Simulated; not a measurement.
# Ab initio melt-quench of Bi7.4O65.4Te27.2 (162 atoms), part 5 of 5

Aim: cool Bi7.4O65.4Te27.2 (162 atoms) from the melt with forces from DFT, and see what structure freezes in.

Kohn-Sham DFT, PBE+D3(BJ), PAW (set soft_2, large core), plane waves.

The cell: 12 Bi, 106 O and 44 Te. The Brillouin zone is sampled at Γ only, in a cell whose shortest periodic width is 14 Å. No spin–orbit coupling is included.

So far, density (g/cm³): step 5 (local order late in the run) 6.03; step 8 (distances and neighbours late in the run) 6.03; step 10 (structure statistics after relaxation) 5.95.

## (11) Single point of the relaxed cell

One more single point at the end of the walk gives the fuller output and checks the residual forces.

input.yaml

```yaml
crystal:
  lattice:
    - [13.82202, -0.02768, -0.20561]
    - [-0.02768, 13.93552, 0.04756]
    - [-0.20561, 0.04756, 14.21783]
  atoms:
    - { symbol: Bi, position: [0.41861, 0.08714, 0.68339] }
    - { symbol: Bi, position: [0.36042, 0.60162, 0.43975] }
    - { symbol: Bi, position: [0.07167, 0.98351, 0.13651] }
    - { symbol: Bi, position: [0.94651, 0.82821, 0.45211] }
    - { symbol: Bi, position: [0.02134, 0.34269, 0.84992] }
    - { symbol: Bi, position: [0.72358, 0.64792, 0.88882] }
    - { symbol: Bi, position: [0.83479, 0.14807, 0.85298] }
    - { symbol: Bi, position: [0.34947, 0.05582, 0.00899] }
    - { symbol: Bi, position: [0.16898, 0.0715, 0.53017] }
    - { symbol: Bi, position: [0.39871, 0.63982, 0.03566] }
    - { symbol: Bi, position: [0.62777, 0.53459, 0.41808] }
    - { symbol: Bi, position: [0.90459, 0.57556, 0.35705] }
    - { symbol: O, position: [0.22347, 0.92517, 0.08989] }
    - { symbol: O, position: [0.4481, 0.48118, 0.78776] }
    - { symbol: O, position: [0.10452, 0.09203, 0.67153] }
    - { symbol: O, position: [0.78242, 0.50453, 0.00942] }
    - { symbol: O, position: [0.92229, 0.36529, 0.99031] }
    - { symbol: O, position: [0.52158, 0.894, 0.83732] }
    - { symbol: O, position: [0.49777, 0.28689, 0.34854] }
    - { symbol: O, position: [0.09589, 0.78552, 0.4665] }
    - { symbol: O, position: [0.2298, 0.64036, 0.51467] }
    - { symbol: O, position: [0.93822, 0.29576, 0.4061] }
    - { symbol: O, position: [0.19835, 0.95531, 0.77788] }
    - { symbol: O, position: [0.11374, 0.8096, 0.22147] }
    - { symbol: O, position: [0.31565, 0.53847, 0.13528] }
    - { symbol: O, position: [0.12574, 0.12188, 0.07264] }
    - { symbol: O, position: [0.34481, 0.23399, 0.72544] }
    - { symbol: O, position: [0.33072, 0.66536, 0.73937] }
    - { symbol: O, position: [0.82291, 0.61903, 0.15166] }
    - { symbol: O, position: [0.25105, 0.89202, 0.3733] }
    - { symbol: O, position: [0.98112, 0.97593, 0.78753] }
    - { symbol: O, position: [0.50425, 0.28522, 0.9683] }
    [... 124 atom lines left out ...]
    - { symbol: Te, position: [0.53676, 0.47092, 0.89121] }
    - { symbol: Te, position: [0.40311, 0.32009, 0.04463] }
    - { symbol: Te, position: [0.86917, 0.95978, 0.64797] }
    - { symbol: Te, position: [0.7853, 0.3486, 0.9966] }
    - { symbol: Te, position: [0.7072, 0.97533, 0.44132] }
    - { symbol: Te, position: [0.88521, 0.30727, 0.24223] }
kpoints:
  mp_grid: { grid: [1, 1, 1] }
hamiltonian:
  xc: pbe
  pseudopotentials: { kind: paw, core: large }
  dispersion: d3bj
scf:
  occupations: { method: fermi_dirac, width: 0.05 }
output:
  forces: true
  stress: true
  populations: true
  dos:
    method: { smearing: { sigma: 0.15 } }
    de: 0.1
    projected: { site_lists: { Bi: [Bi], O: [O], Te: [Te] } }
  eigenvalues: true
  write_density: true
  write_potential: true
  volumetric_format: npy
```

Command:

```console
$ dft run input.yaml --threads 32 --pin off --max-ram 92160MiB --backend cuda --events-out ev --progress --plain --runs-dir out --max-vram 78GiB
```

Numbers of over 12 decimals in the logs are rounded to 6 here.

The program printed:

```text
[...]
GPU FFT provider: cuFFT
GPU libraries: cuBLAS 13.8.1, cuFFT 12.4.0, cuSOLVER 12.3.2
[...]
Crystal: 162 atoms, lattice volume = 2737.966 Å³
Basis set: ecut = 420 eV, 53527 PW (Γ), exchange–correlation on 192×192×192 points (8 copies of the dense FFT grid, shifted against one another)
Bands: 702, of which v1, the nominal top of the filled ones, is band 540 counted from 1 (539 counted from 0)
Symmetry: 1 space group operations
[...]
k-points: 1
[...]
GPU buffer pool allocated for 884736 grid points (all kernels)
[...]
SCF iter   1: F=—  HF=-426480.803106 eV  |F-HF|=—  |Δ(HF+E_count)|=         —  Δρ=8.46e-2  dr2=2.51e2  ethr=3.10e-3  ⟨swp⟩=6.0  Hψ=2800  notcnv=0
[...]
SCF iter  14: F=-426413.863583 eV  HF=-426413.863583 eV  |F-HF|=5.65e-8  |Δ(HF+E_count)|=   1.24e-7  Δρ=1.44e-6  dr2=6.72e-8  ethr=9.26e-12  ⟨swp⟩=16.0  Hψ=6549  notcnv=0
SCF 1 converged in 14 iterations: F = -426413.863583 eV  dr2 = 6.72e-8
[...]
SCF converged after 14 iterations
Free energy (F): -426413.863583 eV
[...]
Internal energy: -426413.863582 eV  (E = F + TS)
E sigma→0 (E₀):  -426413.863583 eV
Entropy (-TS):   -0.000001 eV (-0.000 meV/atom)
Fermi energy:    7.178774 eV
[...]
--- Forces (eV/Å), atoms counted from 1 ---
[... 162 lines of forces left out ...]
  max |Σ_I F_I| component: 3.74e-5 eV/Å
--- Stress (GPa, compression-positive) ---
       -0.029832       0.005893      -0.006869
        0.005894      -0.017481      -0.004261
       -0.006869      -0.004261      -0.004649
  P = ⅓ Tr σ = -0.0173 GPa (-0.173 kbar)
--- Band table (eV) ---
[... left out ...]
--- Löwdin populations: 162 sites ---
  site symbol       q [e]
[... 162 lines, one an atom, left out ...]
  spilling = 0.009649 (of n_electrons = 1080.000000)
```

Wall time 2.8 s (1 × NVIDIA GB200 with 32 threads of Arm Neoverse V2, shared host); peak memory 1.3 GiB; 11 s of CPU time.

That memory is the host's; the program planned up to 7.6 GiB on the GPU.

Numbers from this run:

| Quantity | Value |
| --- | --- |
| free energy | -426413.8636 eV |
| free energy per atom | -2632.1843 eV/atom |
| SCF cycles | 14 |
| pressure | -0.01732 GPa |
| r.m.s. force component | 0.00788 eV/Å |
| longest force | 0.03147 eV/Å |
| Fermi energy | 7.179 eV |
| gap (highest filled to lowest empty level) | 1.557 eV |
| spilling of the projection | 0.009649 |

Löwdin charges by element (they lack the spilled electrons, 0.064 e an atom on average):

| element | coordination | atoms | mean charge (e) | spread | least | most |
| --- | --- | --- | --- | --- | --- | --- |
| Bi | all | 12 | 1.45 | 0.0553 | 1.29 | 1.50 |
| O | all | 106 | -0.827 | 0.0564 | -0.884 | -0.447 |
| Te | all | 44 | 1.83 | 0.106 | 1.16 | 1.90 |

States in the cell by windows of 1 eV, zero at the Fermi level; some projections on atomic orbitals stand beside the total:

| from (eV) | to (eV) | total | O p | Te p | Bi p | O s | Te s |
| --- | --- | --- | --- | --- | --- | --- | --- |
| -14 | -13 | 6.0 | 1.8 | 0.2 | 0.0 | 0.6 | 3.2 |
| -13 | -12 | 34.3 | 9.6 | 1.1 | 0.2 | 3.9 | 15.9 |
| -12 | -11 | 37.2 | 9.5 | 1.4 | 0.2 | 5.2 | 14.3 |
| -11 | -10 | 26.8 | 5.9 | 1.3 | 0.2 | 4.6 | 9.9 |
| -10 | -9 | 7.7 | 1.4 | 0.5 | 0.1 | 1.4 | 2.5 |
| -9 | -8 | 6.8 | 4.1 | 2.1 | 0.1 | 0.2 | 0.2 |
| -8 | -7 | 68.9 | 42.4 | 20.5 | 2.0 | 1.9 | 1.2 |
| -7 | -6 | 84.1 | 54.1 | 20.5 | 3.4 | 3.5 | 1.4 |
| -6 | -5 | 80.5 | 55.8 | 15.1 | 3.3 | 3.1 | 1.7 |
| -5 | -4 | 102.2 | 84.0 | 8.7 | 3.5 | 2.2 | 1.5 |
| -4 | -3 | 163.4 | 148.6 | 5.8 | 1.7 | 1.2 | 2.5 |
| -3 | -2 | 119.2 | 99.7 | 6.9 | 1.1 | 0.6 | 6.7 |
| -2 | -1 | 8.9 | 6.9 | 0.7 | 0.1 | 0.1 | 0.7 |
| -1 | 0 | 2.0 | 0.5 | 1.0 | 0.2 | 0.0 | 0.0 |
| 0 | 1 | 8.4 | 1.7 | 4.4 | 0.9 | 0.8 | 0.1 |
| 1 | 2 | 62.1 | 13.6 | 31.0 | 7.9 | 5.5 | 1.0 |
| 2 | 3 | 77.5 | 19.1 | 35.9 | 11.6 | 5.0 | 1.3 |

Between -25 and -14 eV lie 332 more states.

Not all projections were asked for or kept, so they needn't add up to the total.

The levels nearest the highest filled one (over half full), pooled over k-points and spins:

| level less the highest filled one (eV) | occupation |
| --- | --- |
| -1.26 | 2 |
| -1.23 | 2 |
| -1.15 | 2 |
| -0.949 | 2 |
| -0.748 | 2 |
| 0 | 2 |
| 1.56 | 0 |
| 1.68 | 0 |
| 1.69 | 0 |
| 1.79 | 0 |
| 1.82 | 0 |
| 1.84 | 0 |

Mean Löwdin charges: Bi +1.45, O -0.83, Te +1.83 e (they miss 0.96 % of the electrons, so they add up to more than the cell's charge). The largest share in the top eV of filled states is O p (68 % of the projected weight), and in the lowest eV of empty states Te p (53 % of the projected weight).

Local excerpt of 10 atoms (numbers count through the whole input) about Bi2, one of the 12 Bi atoms; x, y, z are measured from there.

| atom | x | y | z | distance (Å) | bonds | Löwdin charge (e) |
| --- | --- | --- | --- | --- | --- | --- |
| Bi2 | 0.00 | 0.00 | 0.00 | 0.00 | 5 | 1.44 |
| O69 | 1.05 | 1.51 | 1.07 | 2.13 | 2 | -0.83 |
| O21 | -1.82 | 0.55 | 1.09 | 2.19 | 2 | -0.80 |
| O52 | -1.04 | 1.21 | -1.65 | 2.30 | 2 | -0.83 |
| O68 | 2.02 | 0.28 | -1.38 | 2.47 | 3 | -0.82 |
| O103 | 1.89 | -1.23 | 1.06 | 2.50 | 3 | -0.84 |
| O94 | -0.23 | -1.40 | 2.58 | 2.94 | 2 | -0.84 |
| O93 | 0.17 | -3.41 | 0.73 | 3.49 | 1 | -0.85 |
| Te144 | 2.57 | 1.05 | 2.35 | 3.64 | 4 | 1.83 |
| O55 | 1.04 | 3.14 | -1.58 | 3.67 | 2 | -0.83 |

The column of bonds counts only the pairs O-O within 1.49 Å, O-Te within 2.27 Å, O-Bi within 2.73 Å; other neighbours, such as metal atoms beside each other in a compound, aren't counted, and periodic images can show an atom twice.

## (12) Functional HSE06+D3(BJ) (small core)

HSE06 mixes in a quarter of exact exchange at short range, which counters self-interaction, at a higher cost. Besides, the parameters of the dispersion term change with the functional and the potentials change from large to small cores.

This step: Kohn-Sham DFT, HSE06+D3(BJ), PAW (set soft_2), plane waves.

input.yaml, the sections that differ from step 11:

```yaml
hamiltonian:
  xc: hse06
  dispersion: d3bj
output:
  forces: true
  stress: true
  populations: true
  dos:
    method: { smearing: { sigma: 0.1 } }
    de: 0.1
    projected: { site_lists: { Bi: [Bi], O: [O], Te: [Te] } }
  eigenvalues: true
# crystal, kpoints, scf: as in step 11
```

The program printed:

```text
[...]
Warning: output.stress: scf.exx.energy_threshold = 1e-6 eV is looser than the 1.6e-7 eV advised for a stress under a hybrid functional (1e-8 eV for each atom of the cell: 162, of which 16 are counted). Every SCF of the exchange loop can meet its threshold on dr2 while the loop round them stops early: [...]
[...]
Crystal: 162 atoms, lattice volume = 2737.966 Å³
Basis set: ecut = 420 eV, 53527 PW (Γ), exchange–correlation on 192×192×192 points (8 copies of the dense FFT grid, shifted against one another)
Bands: 922, of which v1, the nominal top of the filled ones, is band 760 counted from 1 (759 counted from 0)
Symmetry: 1 space group operations
[...]
k-points: 1
[...]
SCF iter   1: F=—  HF=-515956.664567 eV  |F-HF|=—  |Δ(HF+E_count)|=         —  Δρ=4.07e-3  dr2=7.87e-1  ethr=1.77e-3  ⟨swp⟩=6.0  Hψ=3881  notcnv=0
[...]
SCF iter   2: F=—  HF=-515956.791196 eV  |F-HF|=—  |Δ(HF+E_count)|=   1.27e-1  Δρ=4.87e-3  dr2=1.20e0  ethr=5.17e-5  ⟨swp⟩=13.0  Hψ=2857  notcnv=0  defer=16
[...]
SCF iter   7: F=-515956.596817 eV  HF=-515956.596801 eV  |F-HF|=1.59e-5  |Δ(HF+E_count)|=   2.48e-4  Δρ=8.12e-5  dr2=1.36e-4  ethr=3.20e-8  ⟨swp⟩=6.0  Hψ=1964  notcnv=0
SCF 1 stopped early in 7 iterations: F = -515956.596817 eV  dr2 = 1.36e-4
[...]
Exchange kernel: α = 0.2500, screened, ω = 0.2079 Å⁻¹, Wigner–Seitz truncation, v(0) = 1016.9688 eV·Å³, q-mesh 1×1×1, nearest image of the exchange supercell L = 13.82 Å, pair-density grid 72×72×72, without the augmentation charges, whose exchange is taken in its separable form (sized by the pseudopotential files, [...]
Frozen-core exchange: fock
SCF iter   1: F=—  HF=-516151.887958 eV  |F-HF|=—  |Δ(HF+E_count)|=         —  Δρ=9.10e-3  dr2=2.60e0  ethr=8.96e-8  ⟨swp⟩=16.0  Hψ=6545  notcnv=0  reapply=1
[...]
SCF iter   2: F=—  HF=-516151.257284 eV  |F-HF|=—  |Δ(HF+E_count)|=   6.31e-1  Δρ=6.98e-3  dr2=9.74e-1  ethr=8.96e-8  ⟨swp⟩=6.0  Hψ=4115  notcnv=0
[...]
SCF iter   8: F=-516151.711041 eV  HF=-516151.711175 eV  |F-HF|=1.34e-4  |Δ(HF+E_count)|=   9.76e-4  Δρ=7.01e-5  dr2=2.93e-4  ethr=8.96e-8  ⟨swp⟩=4.0  Hψ=2051  notcnv=0
SCF 2 stopped early in 8 iterations: F = -516151.711041 eV  dr2 = 2.93e-4
  Residual-converged pass: ⟨swp⟩=5.0  Hψ=3131  notcnv=0  max |occ|·‖R‖ = 6.4e-6 eV (tolerance 6.7e-6 eV)  dr2=2.91e-4  dr2_onsite=5.52e-6  max |Δocc| = 4.5e-16
hybrid outer 1: dexx = +7.557e-1 eV, tail = 3.57e-3 eV
[...]
Frozen-core exchange: fock
SCF iter   1: F=—  HF=-516151.695453 eV  |F-HF|=—  |Δ(HF+E_count)|=         —  Δρ=1.18e-4  dr2=4.03e-4  ethr=1.17e-6  ⟨swp⟩=11.0  Hψ=3060  notcnv=0  reapply=1
[...]
SCF iter   9: F=-516151.695457 eV  HF=-516151.695457 eV  |F-HF|=8.96e-9  |Δ(HF+E_count)|=   6.72e-8  Δρ=8.82e-7  dr2=1.17e-8  ethr=7.04e-12 (applied; sched 1.00e-12)  ⟨swp⟩=9.0  Hψ=1734  notcnv=0
SCF 3 converged in 9 iterations: F = -516151.695457 eV  dr2 = 1.17e-8
[...]
hybrid outer 2: dexx = +5.648e-5 eV, tail = 5.38e-7 eV, Δε = 8.38e-3 eV (about 1.66e-4 eV left of the loop's levels), ΔF = 2.22e-2 eV/Å (tail 2.00e-3)
[...]
Frozen-core exchange: fock
SCF iter   1: F=—  HF=-516151.695456 eV  |F-HF|=—  |Δ(HF+E_count)|=         —  Δρ=1.82e-6  dr2=4.94e-8  ethr=1.77e-10  ⟨swp⟩=21.0  Hψ=3542  notcnv=3  reapply=2
[...]
SCF iter   2: F=-516151.695456 eV  HF=-516151.695456 eV  |F-HF|=2.85e-9  |Δ(HF+E_count)|=   7.57e-9  Δρ=4.44e-7  dr2=5.64e-9  ethr=1.31e-11 (applied; sched 2.50e-12)  ⟨swp⟩=3.0  Hψ=1727  notcnv=0
SCF 4 converged in 2 iterations: F = -516151.695456 eV  dr2 = 5.64e-9
[...]
hybrid SCF converged: 3 outer / 19 inner (+7 warm-up), last move |dexx| = 1.16e-8 eV, tail = 1.22e-8 eV
Stability not checked: this state was not tested for a lower state beside it, because the functional holds exact exchange (a hybrid, or Hartree-Fock), whose exchange loop this test does not read (fock_operator; see scf.lower_state_search)
Free energy (F): -516151.695456 eV
Frozen-core exchange: fock
[...]
Internal energy: -516151.695456 eV  (E = F + TS)
E sigma→0 (E₀):  -516151.695456 eV
Fermi energy:    8.540482 eV
[...]
Σ components = -516151.695456   (vs F -516151.695456, Δ=0.00e0)
--- Forces (eV/Å), atoms counted from 1 ---
[... 162 lines of forces left out ...]
  max |Σ_I F_I| component: 6.64e-5 eV/Å
--- Stress (GPa, compression-positive) ---
       -6.267643      -0.057859      -0.010242
       -0.057858      -6.189970      -0.081476
       -0.010242      -0.081476      -6.244111
  P = ⅓ Tr σ = -6.2339 GPa (-62.339 kbar)
--- Band table (eV) ---
[... left out ...]
--- Löwdin populations: 162 sites ---
  site symbol       q [e]
[... 162 lines, one an atom, left out ...]
  spilling = 0.007460 (of n_electrons = 1520.000000)
```

Run time: 57 s. Hardware: 1 × NVIDIA GB200 with 32 threads; peak memory 15 GiB; 15 min of CPU time.

That memory is the host's.

The program notes that the exchange threshold is loose for the stress.

Geometry and reference: those of the single point of the relaxed cell.

Keys that differ from the reference: hamiltonian.pseudopotentials.core removed, hamiltonian.pseudopotentials.kind removed and hamiltonian.xc = "hse06".

Forces differ from those of the single point of the relaxed cell by 539 meV/Å r.m.s.; the pressure by -6.2 GPa and the gap by +0.80 eV.

The run gave:

```
free energy                                      : -516151.6955 eV
free energy per atom                             : -3186.1216 eV/atom
SCF cycles                                       : 26
pressure                                         : -6.234 GPa
r.m.s. force component                           : 0.5408 eV/Å
longest force                                    : 1.506 eV/Å
Fermi energy                                     : 8.54 eV
gap (highest filled to lowest empty level) : 2.358 eV
spilling of the projection                       : 0.00746
```

Length of the force by element and coordination:

| element | coordination | atoms | mean length of the force (eV/Å) | spread | least | most |
| --- | --- | --- | --- | --- | --- | --- |
| Bi | all | 12 | 0.574 | 0.104 | 0.316 | 0.751 |
| Bi | 4 | 4 | 0.630 | 0.072 | 0.563 | 0.751 |
| Bi | 5 | 4 | 0.613 | 0.0362 | 0.568 | 0.657 |
| Bi | 6 | 3 | 0.535 | 0.0704 | 0.447 | 0.619 |
| Bi | 7 | 1 | 0.316 | 0 | 0.316 | 0.316 |
| O | all | 106 | 0.770 | 0.132 | 0.304 | 1.04 |
| O | 1 | 15 | 0.888 | 0.065 | 0.774 | 1.04 |
| O | 2 | 83 | 0.762 | 0.121 | 0.360 | 0.945 |
| O | 3 | 8 | 0.641 | 0.165 | 0.304 | 0.814 |
| Te | all | 44 | 1.28 | 0.125 | 0.763 | 1.51 |
| Te | 3 | 34 | 1.30 | 0.133 | 0.763 | 1.51 |
| Te | 4 | 10 | 1.24 | 0.0806 | 1.09 | 1.34 |

Löwdin charges by element and coordination (they lack the spilled electrons, 0.070 e an atom on average):

| element | coordination | atoms | mean charge (e) | spread | least | most |
| --- | --- | --- | --- | --- | --- | --- |
| Bi | all | 12 | 1.56 | 0.0586 | 1.39 | 1.62 |
| Bi | 4 | 4 | 1.52 | 0.0833 | 1.39 | 1.60 |
| Bi | 5 | 4 | 1.56 | 0.0248 | 1.54 | 1.60 |
| Bi | 6 | 3 | 1.59 | 0.0245 | 1.56 | 1.62 |
| Bi | 7 | 1 | 1.60 | 0 | 1.60 | 1.60 |
| O | all | 106 | -0.878 | 0.059 | -0.937 | -0.481 |
| O | 1 | 15 | -0.905 | 0.0139 | -0.929 | -0.885 |
| O | 2 | 83 | -0.874 | 0.0651 | -0.937 | -0.481 |
| O | 3 | 8 | -0.875 | 0.015 | -0.896 | -0.841 |
| Te | all | 44 | 1.95 | 0.116 | 1.21 | 2.03 |
| Te | 3 | 34 | 1.95 | 0.131 | 1.21 | 2.03 |
| Te | 4 | 10 | 1.96 | 0.0308 | 1.90 | 2.01 |

Density of states as counts of states in windows of 1 eV (from the Fermi level), total and some projections:

| from (eV) | to (eV) | total | O p | Te p | Bi p | O s | Te s |
| --- | --- | --- | --- | --- | --- | --- | --- |
| -18 | -15 | 0.0 | 0.0 | 0.0 | 0.0 | 0.0 | 0.0 |
| -15 | -14 | 19.0 | 6.1 | 0.5 | 0.1 | 1.7 | 9.6 |
| -14 | -13 | 35.3 | 10.6 | 1.1 | 0.2 | 3.8 | 15.2 |
| -13 | -12 | 32.1 | 8.8 | 1.3 | 0.2 | 4.3 | 12.3 |
| -12 | -11 | 21.0 | 5.0 | 1.0 | 0.1 | 3.1 | 6.8 |
| -11 | -10 | 4.7 | 0.9 | 0.3 | 0.0 | 0.7 | 1.3 |
| -10 | -9 | 15.2 | 9.6 | 4.6 | 0.2 | 0.4 | 0.3 |
| -9 | -8 | 71.9 | 45.7 | 19.8 | 2.1 | 2.0 | 1.2 |
| -8 | -7 | 78.6 | 52.6 | 17.5 | 2.9 | 2.9 | 1.3 |
| -7 | -6 | 80.1 | 58.3 | 13.1 | 3.0 | 2.6 | 1.5 |
| -6 | -5 | 103.5 | 87.8 | 7.3 | 2.9 | 1.8 | 1.4 |
| -5 | -4 | 157.6 | 144.9 | 4.8 | 1.5 | 1.0 | 2.0 |
| -4 | -3 | 98.4 | 79.2 | 7.1 | 1.1 | 0.6 | 6.1 |
| -3 | -2 | 28.5 | 20.2 | 3.0 | 0.4 | 0.2 | 3.1 |
| -2 | -1 | 2.0 | 0.5 | 1.1 | 0.2 | 0.0 | 0.0 |
| -1 | 1 | 0.0 | 0.0 | 0.0 | 0.0 | 0.0 | 0.0 |
| 1 | 2 | 37.7 | 6.7 | 19.8 | 4.8 | 3.5 | 0.6 |
| 2 | 3 | 67.2 | 13.7 | 32.5 | 10.2 | 5.4 | 1.1 |
| 3 | 4 | 69.0 | 15.9 | 32.0 | 11.1 | 3.6 | 1.3 |

Between -26 and -18 eV lie 243 more states.

The stored curve holds about 991 of the 1520 electrons; the rest, give or take the few that broadening carries across the Fermi level, lie in deeper levels below its range.

Not all projections were asked for or kept, so they needn't add up to the total.

The levels nearest the highest filled one (over half full), pooled over k-points and spins:

| level less the highest filled one (eV) | occupation |
| --- | --- |
| -1.56 | 2 |
| -1.50 | 2 |
| -1.44 | 2 |
| -1.30 | 2 |
| -1.21 | 2 |
| 0 | 2 |
| 2.36 | 0 |
| 2.51 | 0 |
| 2.51 | 0 |
| 2.60 | 0 |
| 2.65 | 0 |
| 2.68 | 0 |

## (13) Summary of results

```json
{"mean temperature, second half (liquid at 1350 K)": "1393 K", "temperature swing, second half (liquid at 1350 K)": "90.98 K", "mean pressure, second half (liquid at 1350 K)": "2.786 GPa", "slope of the conserved energy against time, by least squares (liquid at 1350 K)": "-0.8385 meV/atom/ps", "mean temperature, second half (held at 300 K)": "290.5 K", "temperature swing, second half (held at 300 K)": "19.55 K", "slope of the conserved energy against time, by least squares (held at 300 K)": "-0.0333 meV/atom/ps", "energy change in the relaxation (cell and atoms relaxed)": "-38.61 meV/atom", "r.m.s. displacement (cell and atoms relaxed)": "0.216 Å", "largest displacement (cell and atoms relaxed)": "0.419 Å", "free energy per atom": "-2632.1843 eV/atom", "density": "5.955 g/cm³", "pressure": "-0.01732 GPa", "r.m.s. force component": "0.00788 eV/Å", "gap (highest filled to lowest empty level)": "1.557 eV", "wall time of the 8 DFT runs": "27 min"}
```

**Reading.** Melting at 1800 K: by the end of the lags followed (0.30 ps), the least mobile element has a mean square displacement of 0.62 Å², too little over such short lags to show that the memory of the start is lost. Liquid at 1350 K: by the end of the lags followed (0.26 ps), the least mobile element has a mean square displacement of 0.39 Å², too little over such short lags to show that the memory of the start is lost. Liquid at 1350 K: the potential energy still drifts by -17 meV/atom between the last two quarters, so the cell isn't at equilibrium and its averages are those of a relaxing fluid. Quench from 1350 to 300 K: the potential energy falls by 155 meV/atom from the first block (1369 K) to the last (393 K); harmonic vibrations alone would give 126 meV/atom, and the rest comes from structural change and anharmonicity. Cell and atoms relaxed: the relaxation changed the energy by -38.6 meV/atom, and atoms moved by 0.22 Å r.m.s., 0.42 Å at most. The highest filled and lowest empty levels differ by 1.56 eV (at Γ alone); a semilocal functional narrows such gaps, while the missing spin–orbit coupling widens them for these heavy elements, so the errors pull opposite ways. In a disordered cell it changes from sample to sample, and tail or defect levels can set it.

HSE06 at the same geometry puts the gap at 2.36 eV, a change of +0.80 eV.

**Limits.** The cell was cooled in DFT dynamics at 640 K/ps, far faster than any laboratory quench, so it likely holds more defects and strain than a real glass. At the set density the liquid holds a mean pressure of 2.8 GPa, so this isn't the functional's own density for the liquid at that temperature.

Against the measurements quoted at the start:

| quantity | measured | this cell | difference | method of the measurement |
| --- | --- | --- | --- | --- |
| density, glass | 6.03 g/cm³ | 5.95 g/cm³ | -1.3 % | measured bulk density |
| optical gap, glass | 2.7 eV | 1.56 eV | -1.14 eV | UV-Vis absorption, indirect gap |

The cell differs from the measured density by up to 1.3 %. The structures come from short DFT dynamics in a small cell, at a density set beforehand until any relaxation of the cell. An optical gap and a spacing of Kohn–Sham levels are different quantities.

[Logs are printed without paths, hosts, clocks, repeated set-up lines and the standing remarks that a program may print on its own settings, such as how far it seeks lower states.]

[Hosts, paths, dates, database ids (printed as entryN), source tags and the programs' standing remarks are cut or masked in the printed files.]
